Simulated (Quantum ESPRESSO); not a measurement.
# GaN (2H polytype, cell built by hand): band edges, effective masses and transport, part 2 of 7

Aim: where do the bands of GaN (2H polytype, cell built by hand) have their extrema, how heavy are electrons and holes, and what Seebeck coefficient follows?

Quantum ESPRESSO 7.5; DFT PBEsol, scalar-relativistic, plane waves, GBRV ultrasoft pseudopotentials.

So far, gap on the ground-state mesh (eV): step 2 (a first look on a coarse mesh) 1.82.

## (3) Relaxing the structure

Band edges move by tens of meV for each per cent of volume, so cell and ions are relaxed before anything is read from the bands.

relax.in reads:

```
&CONTROL
  calculation   = 'vc-relax'
  prefix        = 'x'
  outdir        = './tmp'
  pseudo_dir    = './pseudo'
  tprnfor       = .true.
  tstress       = .true.
  forc_conv_thr = 2.0d-05
  etot_conv_thr = 1.0d-07
  nstep         = 40
/
&SYSTEM
  ibrav       = 0
  nat         = 4
  ntyp        = 2
  ecutwfc     = 45.0
  ecutrho     = 270.0
  occupations = 'fixed'
  nbnd        = 26
/
&ELECTRONS
  conv_thr         = 1.0d-11
  mixing_beta      = 0.7
  electron_maxstep = 100
/
&IONS
/
&CELL
  press_conv_thr = 0.1
/
ATOMIC_SPECIES
 Ga     69.7230  Ga.upf
 N      14.0070  N.upf
CELL_PARAMETERS angstrom
     3.189000000    0.000000000    0.000000000
    -1.594500000    2.761755000    0.000000000
     0.000000000    0.000000000    5.207615000
ATOMIC_POSITIONS crystal
 Ga     0.333333000   0.666667000   0.000000000
 Ga     0.666667000   0.333333000   0.500000000
 N      0.333333000   0.666667000   0.375000000
 N      0.666667000   0.333333000   0.875000000
K_POINTS automatic
 9 9 6 0 0 0
```

On the command line:

```
> OMP_NUM_THREADS=1 mpirun -n 4 pw.x -nk 4 -in relax.in > relax.out
```

The log of the run:

```text
[banner, memory and clock lines left out]
Program PWSCF v.7.5

     Message from routine setup:
     using ibrav=0 with symmetry is DISCOURAGED, use correct ibrav instead

     G-vector sticks info

     bravais-lattice index     =            0
     lattice parameter (alat)  =       6.0263  a.u.
     unit-cell volume          =     309.5103 (a.u.)^3
     number of atoms/cell      =            4
     number of atomic types    =            2
     number of electrons       =        48.00
     number of Kohn-Sham states=           26
     kinetic-energy cutoff     =      45.0000  Ry
     charge density cutoff     =     270.0000  Ry
     scf convergence threshold =      1.0E-11
     mixing beta               =       0.7000
     number of iterations used =            8  plain     mixing
     energy convergence thresh.=      1.0E-07
     force convergence thresh. =      2.0E-05
     press convergence thresh. =      1.0E-01
     Exchange-correlation= SLA  PW   PSX  PSC
                           (   1   4  10   8   0   0   0)
     nstep                     =           40

     celldm(1)=   6.026337  celldm(2)=   0.000000  celldm(3)=   0.000000
     celldm(4)=   0.000000  celldm(5)=   0.000000  celldm(6)=   0.000000

     crystal axes: (cart. coord. in units of alat)
               a(1) = (   1.000000   0.000000   0.000000 )
               a(2) = (  -0.500000   0.866025   0.000000 )
               a(3) = (   0.000000   0.000000   1.632993 )

     reciprocal axes: (cart. coord. in units 2 pi/alat)
               b(1) = (  1.000000  0.577350 -0.000000 )
               b(2) = (  0.000000  1.154701  0.000000 )
               b(3) = (  0.000000 -0.000000  0.612372 )

     PseudoPot. # 1 for Ga read from file:
     ./pseudo/Ga.upf
     Pseudo is Ultrasoft + core correction, Zval = 19.0
     Using radial grid of  871 points,  6 beta functions with:
                l(1) =   0
                l(2) =   0
                l(3) =   1
                l(4) =   1
                l(5) =   2
                l(6) =   2
     Q(r) pseudized with  8 coefficients,  rinner =    1.250   1.250   1.250
                                                       1.250   1.250

     PseudoPot. # 2 for N  read from file:
     ./pseudo/N.upf
     Pseudo is Ultrasoft + core correction, Zval =  5.0
     Using radial grid of  729 points,  4 beta functions with:
                l(1) =   0
                l(2) =   0
                l(3) =   1
                l(4) =   1
     Q(r) pseudized with  8 coefficients,  rinner =    0.900   0.900   0.900

     atomic species   valence    mass     pseudopotential
     Ga               19.00    69.72300     Ga( 1.00)
     N                 5.00    14.00700     N ( 1.00)

     12 Sym. Ops. (no inversion) found ( 6 have fractional translation)

   Cartesian axes

     site n.     atom                  positions (alat units)
         1        Ga     tau(   1) = (  -0.0000005   0.5773506   0.0000000  )
         2        Ga     tau(   2) = (   0.5000005   0.2886748   0.8164966  )
         3        N      tau(   3) = (  -0.0000005   0.5773506   0.6123724  )
         4        N      tau(   4) = (   0.5000005   0.2886748   1.4288690  )

     number of k points=    48
                       cart. coord. in units 2pi/alat
        k(    1) = (   0.0000000   0.0000000   0.0000000), wk =   0.0041152
        k(    2) = (   0.0000000   0.0000000   0.1020621), wk =   0.0082305
        k(    3) = (   0.0000000   0.0000000   0.2041242), wk =   0.0082305
        k(    4) = (   0.0000000   0.0000000  -0.3061862), wk =   0.0041152
        k(    5) = (   0.0000000   0.1283001   0.0000000), wk =   0.0246914
        k(    6) = (   0.0000000   0.1283001   0.1020621), wk =   0.0493827
        k(    7) = (   0.0000000   0.1283001   0.2041242), wk =   0.0493827
        k(    8) = (   0.0000000   0.1283001  -0.3061862), wk =   0.0246914
        k(    9) = (   0.0000000   0.2566001   0.0000000), wk =   0.0246914
        k(   10) = (   0.0000000   0.2566001   0.1020621), wk =   0.0493827
        k(   11) = (   0.0000000   0.2566001   0.2041242), wk =   0.0493827
        k(   12) = (   0.0000000   0.2566001  -0.3061862), wk =   0.0246914
        k(   13) = (   0.0000000   0.3849002   0.0000000), wk =   0.0246914
        k(   14) = (   0.0000000   0.3849002   0.1020621), wk =   0.0493827
        k(   15) = (   0.0000000   0.3849002   0.2041242), wk =   0.0493827
        k(   16) = (   0.0000000   0.3849002  -0.3061862), wk =   0.0246914
[...]
Dense  grid:    23223 G-vectors     FFT dimensions: (  32,  32,  54)

     Smooth grid:    12553 G-vectors     FFT dimensions: (  25,  25,  48)

     Initial potential from superposition of free atoms

     starting charge      46.0000, renormalised to      48.0000
     Starting wfcs are   32 randomized atomic wfcs

     per-process dynamical memory:    32.4 Mb

     Self-consistent Calculation

     iteration #  1     ecut=    45.00 Ry     beta= 0.70
     Davidson diagonalization with overlap
     ethr =  1.00E-02,  avg # of iterations =  2.6

     total energy              =    -864.15853248 Ry
     estimated scf accuracy    <      10.24524890 Ry

     iteration #  2     ecut=    45.00 Ry     beta= 0.70
     Davidson diagonalization with overlap
     ethr =  1.00E-02,  avg # of iterations =  3.0

     total energy              =    -868.94798886 Ry
     estimated scf accuracy    <       9.83182444 Ry

     iteration #  3     ecut=    45.00 Ry     beta= 0.70
     Davidson diagonalization with overlap
     ethr =  1.00E-02,  avg # of iterations =  2.1

     total energy              =    -870.33178043 Ry
     estimated scf accuracy    <       0.44418226 Ry

     iteration #  4     ecut=    45.00 Ry     beta= 0.70
     Davidson diagonalization with overlap
     ethr =  9.25E-04,  avg # of iterations =  2.1

     total energy              =    -870.31664032 Ry
     estimated scf accuracy    <       0.09035925 Ry

     iteration #  5     ecut=    45.00 Ry     beta= 0.70
     Davidson diagonalization with overlap
     ethr =  1.88E-04,  avg # of iterations =  2.0

     total energy              =    -870.33875442 Ry
     estimated scf accuracy    <       0.00154851 Ry

     iteration #  6     ecut=    45.00 Ry     beta= 0.70
     Davidson diagonalization with overlap
     ethr =  3.23E-06,  avg # of iterations =  6.3

     total energy              =    -870.33938463 Ry
     estimated scf accuracy    <       0.00124002 Ry

     iteration #  7     ecut=    45.00 Ry     beta= 0.70
     Davidson diagonalization with overlap
     ethr =  2.58E-06,  avg # of iterations =  2.0

     total energy              =    -870.33959268 Ry
[...]
3        N      tau(   3) = (  -0.0000005   0.5759106   0.6107765  )
         4        N      tau(   4) = (   0.4987535   0.2879549   1.4234199  )

     number of k points=    48
                       cart. coord. in units 2pi/alat
[...]
k(   41) = (   0.2227778   0.5144834   0.0000000), wk =   0.0493827
        k(   42) = (   0.2227778   0.5144834   0.1025460), wk =   0.0987654
        k(   43) = (   0.2227778   0.5144834   0.2050920), wk =   0.0987654
        k(   44) = (   0.2227778   0.5144834  -0.3076380), wk =   0.0493827
        k(   45) = (   0.3341667   0.5787938   0.0000000), wk =   0.0082305
        k(   46) = (   0.3341667   0.5787938   0.1025460), wk =   0.0164609
        k(   47) = (   0.3341667   0.5787938   0.2050920), wk =   0.0164609
        k(   48) = (   0.3341667   0.5787938  -0.3076380), wk =   0.0082305

     Dense  grid:    22971 G-vectors     FFT dimensions: (  32,  32,  54)

     Smooth grid:    12467 G-vectors     FFT dimensions: (  25,  25,  48)

     Initial potential from superposition of free atoms

     starting charge      46.0000, renormalised to      48.0000
     Starting wfcs are   32 randomized atomic wfcs

     per-process dynamical memory:    39.8 Mb

     Self-consistent Calculation

[...]
total energy              =    -870.33848942 Ry
[...]
iteration #  6     ecut=    45.00 Ry     beta= 0.70
     Davidson diagonalization with overlap
     ethr =  4.16E-06,  avg # of iterations =  5.6

     total energy              =    -870.33938189 Ry
     estimated scf accuracy    <       0.00182812 Ry

     iteration #  7     ecut=    45.00 Ry     beta= 0.70
     Davidson diagonalization with overlap
     ethr =  3.81E-06,  avg # of iterations =  2.0

     total energy              =    -870.33964617 Ry
     estimated scf accuracy    <       0.00006678 Ry

     iteration #  8     ecut=    45.00 Ry     beta= 0.70
     Davidson diagonalization with overlap
     ethr =  1.39E-07,  avg # of iterations =  2.2

     total energy              =    -870.33965227 Ry
     estimated scf accuracy    <       0.00001059 Ry

     iteration #  9     ecut=    45.00 Ry     beta= 0.70
     Davidson diagonalization with overlap
     ethr =  2.21E-08,  avg # of iterations =  3.2

     total energy              =    -870.33965478 Ry
     estimated scf accuracy    <       0.00000021 Ry

     iteration # 10     ecut=    45.00 Ry     beta= 0.70
     Davidson diagonalization with overlap
     ethr =  4.46E-10,  avg # of iterations =  4.8

     total energy              =    -870.33965500 Ry
     estimated scf accuracy    <       0.00000001 Ry

     iteration # 11     ecut=    45.00 Ry     beta= 0.70
     Davidson diagonalization with overlap
     ethr =  2.11E-11,  avg # of iterations =  2.9

     total energy              =    -870.33965500 Ry
     estimated scf accuracy    <          5.6E-10 Ry

     iteration # 12     ecut=    45.00 Ry     beta= 0.70
     Davidson diagonalization with overlap
     ethr =  1.17E-12,  avg # of iterations =  2.8

     total energy              =    -870.33965500 Ry
     estimated scf accuracy    <          4.3E-11 Ry

     iteration # 13     ecut=    45.00 Ry     beta= 0.70
     Davidson diagonalization with overlap
     ethr =  1.00E-13,  avg # of iterations =  2.5

     End of self-consistent calculation

[...]
k =-0.0000-0.0000-0.3076 (  1544 PWs)   bands (ev):

[...]
k =-0.0000 0.1286-0.3076 (  1574 PWs)   bands (ev):

[...]
k =-0.0000 0.2572 0.1025 (  1581 PWs)   bands (ev):

[...]
k =-0.0000 0.2572 0.2051 (  1572 PWs)   bands (ev):

[...]
k =-0.0000 0.2572-0.3076 (  1568 PWs)   bands (ev):

[...]
k =-0.0000 0.3859 0.0000 (  1555 PWs)   bands (ev):

[...]
k =-0.0000 0.3859 0.1025 (  1561 PWs)   bands (ev):

[...]
k =-0.0000 0.3859 0.2051 (  1567 PWs)   bands (ev):

[...]
k =-0.0000 0.3859-0.3076 (  1568 PWs)   bands (ev):

[...]
k =-0.0000 0.5145 0.0000 (  1572 PWs)   bands (ev):

[...]
k =-0.0000 0.5145 0.1025 (  1561 PWs)   bands (ev):

[...]
k =-0.0000 0.5145 0.2051 (  1549 PWs)   bands (ev):

[...]
k =-0.0000 0.5145-0.3076 (  1556 PWs)   bands (ev):

[...]
k = 0.1114 0.1929-0.3076 (  1572 PWs)   bands (ev):

[...]
k = 0.1114 0.3216-0.3076 (  1566 PWs)   bands (ev):

[...]
k = 0.1114 0.4502-0.3076 (  1558 PWs)   bands (ev):

[...]
k = 0.1114 0.5788-0.3076 (  1558 PWs)   bands (ev):

[...]
k = 0.2228 0.3859 0.1025 (  1559 PWs)   bands (ev):

[...]
k = 0.2228 0.3859 0.2051 (  1564 PWs)   bands (ev):

[...]
k = 0.2228 0.3859-0.3076 (  1556 PWs)   bands (ev):

[...]
k = 0.2228 0.5145 0.0000 (  1555 PWs)   bands (ev):

[...]
16.1840  17.8024

          k = 0.2228 0.5145 0.1025 (  1553 PWs)   bands (ev):

[...]
16.3110  17.6465

          k = 0.2228 0.5145 0.2051 (  1553 PWs)   bands (ev):

[...]
16.3593  17.2500

          k = 0.2228 0.5145-0.3076 (  1548 PWs)   bands (ev):

[...]
16.5804  16.5804

          k = 0.3342 0.5788 0.0000 (  1572 PWs)   bands (ev):

[...]
15.8419  18.6442

          k = 0.3342 0.5788 0.1025 (  1557 PWs)   bands (ev):

[...]
-2.5434  -2.3810  -2.3810  -2.3338  -2.2853  -2.2853  -2.2675  -2.2345
    -0.5051  -0.5051   5.1570   5.1571   5.5903   7.8196   8.2290   8.2291
    16.2037  18.3441

          k = 0.3342 0.5788 0.2051 (  1560 PWs)   bands (ev):

   -81.6655 -81.6654 -81.6641 -81.6641 -81.6640 -81.6638  -4.0430  -4.0430
    -2.4914  -2.4207  -2.4207  -2.3568  -2.2728  -2.2678  -2.2596  -2.2596
    -0.4972  -0.4972   4.7560   4.7560   5.9781   7.2345   8.9753   8.9753
    17.0822  17.6027

          k = 0.3342 0.5788-0.3076 (  1560 PWs)   bands (ev):

   -81.6657 -81.6657 -81.6639 -81.6639 -81.6639 -81.6638  -4.0309  -4.0309
    -2.4369  -2.4369  -2.4198  -2.4198  -2.2770  -2.2770  -2.2507  -2.2507
    -0.4932  -0.4931   4.5938   4.5938   6.5610   6.5610   9.3348   9.3349
    17.1957  17.1958

     highest occupied, lowest unoccupied level (ev):    10.8407   12.7459

!    total energy              =    -870.33965500 Ry
     estimated scf accuracy    <          1.1E-13 Ry

     The total energy is the sum of the following terms:
     one-electron contribution =    -673.09680472 Ry
     hartree contribution      =     361.87513585 Ry
     xc contribution           =    -106.95854010 Ry
     ewald contribution        =    -452.15944602 Ry

     convergence has been achieved in  13 iterations

     Forces acting on atoms (cartesian axes, Ry/au):

     atom    1 type  1   force =     0.00000000    0.00000000    0.00000253
     atom    2 type  1   force =     0.00000000    0.00000000    0.00000253
     atom    3 type  2   force =    -0.00000000   -0.00000000   -0.00000253
     atom    4 type  2   force =    -0.00000000   -0.00000000   -0.00000253

     Total force =     0.000005     Total SCF correction =     0.000001
     SCF correction compared to forces is large: reduce conv_thr to get better values

     Computing stress (Cartesian axis) and pressure

          total   stress  (Ry/bohr**3)                   (kbar)     P=       -0.22
  -0.00000123   0.00000000   0.00000000           -0.18        0.00        0.00
   0.00000000  -0.00000123   0.00000000            0.00       -0.18        0.00
  -0.00000000  -0.00000000  -0.00000196           -0.00       -0.00       -0.29

     XML data file, charge density, pseudopotentials, collected wavefunctions
```

Elapsed: 71 s, on 4 MPI ranks of Intel Xeon at 2.70GHz, shared host; peak memory 0.09 GiB.

Relaxation path:

| step | energy less that of the first step (eV) | largest force (eV/Å) | volume (Å³) |
| --- | --- | --- | --- |
| 1 | 0.0000 | 0.0761 | 45.86 |
| 2 | -0.0029 | 0.0377 | 45.43 |
| 3 | -0.0031 | 0.0228 | 45.41 |
| 4 | -0.0032 | 0.0076 | 45.41 |
| 5 | -0.0032 | 0.0006 | 45.42 |
| 6 | -0.0032 | 0.0001 | 45.42 |
| 7 | -0.0008 | 0.0001 | 45.42 |

| conventional cell, symmetrised | before | after | change |
| --- | --- | --- | --- |
| a (Å) | 3.189 | 3.181 | -0.2 % |
| b (Å) | 3.189 | 3.181 | -0.2 % |
| c (Å) | 5.208 | 5.183 | -0.5 % |
| volume (Å³/atom) | 11.47 | 11.36 | -1.0 % |

The relaxed structure:

```xyz
4
Lattice="3.1810 0.0000 0.0000 -1.5905 2.7549 0.0000 0.0000 0.0000 5.1830" Properties=species:S:1:pos:R:3 pbc="T T T"
Ga    0.0000    1.8366   -0.0041
Ga    1.5905    0.9183    2.5874
N     0.0000    1.8366    1.9478
N     1.5905    0.9183    4.5393
```

This step gave:

| Item | Value |
| --- | --- |
| free energy | -11841.5743 eV |
| energy per atom | -2960.3936 eV |
| volume per atom | 11.36 Å³ |
| pressure | -0.02167 GPa |
| gap on the ground-state mesh | 1.905 eV |

The cell shrank by 1.0 % in volume.

[end of part 2 of 7]

[Launcher and loader lines and one remark on files are left out of these logs.]

[Logs are printed without paths, hosts, clocks, repeated set-up lines and the standing remarks that a program may print on its own settings, such as how far it seeks lower states.]

[Hosts, paths, dates, database ids (printed as entryN), source tags and the programs' standing remarks are cut or masked in the printed files.]
